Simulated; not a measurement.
```
linear Pt chain under tension and compression
1.0
     7.50000    0.00000    0.00000
     0.00000    7.50000    0.00000
     0.00000    0.00000    2.35152
Pt
1
Direct
  0.50000 0.50000 0.00000
# method: DFT PBE, plane waves, PAW; relaxation of a chain's period (and 1 further level or step)
# program: unnamed code
# settings of one run: cutoff 420 eV, 1×1×32 k-mesh, Fermi-Dirac occupations, smearing width 0.05 eV, collinear spin, starting moments 0.6 μB
# cost: 10 runs, 2.7 min in all on 4 threads of Arm Neoverse V2, shared host (the runs of this entry)
# notes: Values taken over the cell’s volume include its vacuum. The program’s warnings: seeded moment not kept. Spin-orbit coupling is left out. Spin-orbit coupling is left out, which matters for the bands of heavy atoms. No search over magnetic orders was made; another may lie lower. For the perfect chain only parallel moments were started; its antiparallel and spiral orders were not tested. The lead’s cell of one atom keeps the chain straight and evenly spaced; a zigzag or dimerised form may lie lower.
# relaxed cell length: 2.352 Å
# conductance at period × 0.88: 4.00 G₀
# conductance at period × 1.0: 4.00 G₀
# conductance at period × 1.13: 4.00 G₀
# conductance at period × 1.3: 2.80 G₀
# absolute moment at period × 0.88: 0 μB
# absolute moment at period × 1.0: 0 μB
# absolute moment at period × 1.3: 1.22 μB
```

[Logs are printed without paths, hosts, clocks, repeated set-up lines and the standing remarks that a program may print on its own settings, such as how far it seeks lower states.]

[Hosts, paths, dates, database ids (printed as entryN), source tags and the programs' standing remarks are cut or masked in the printed files.]
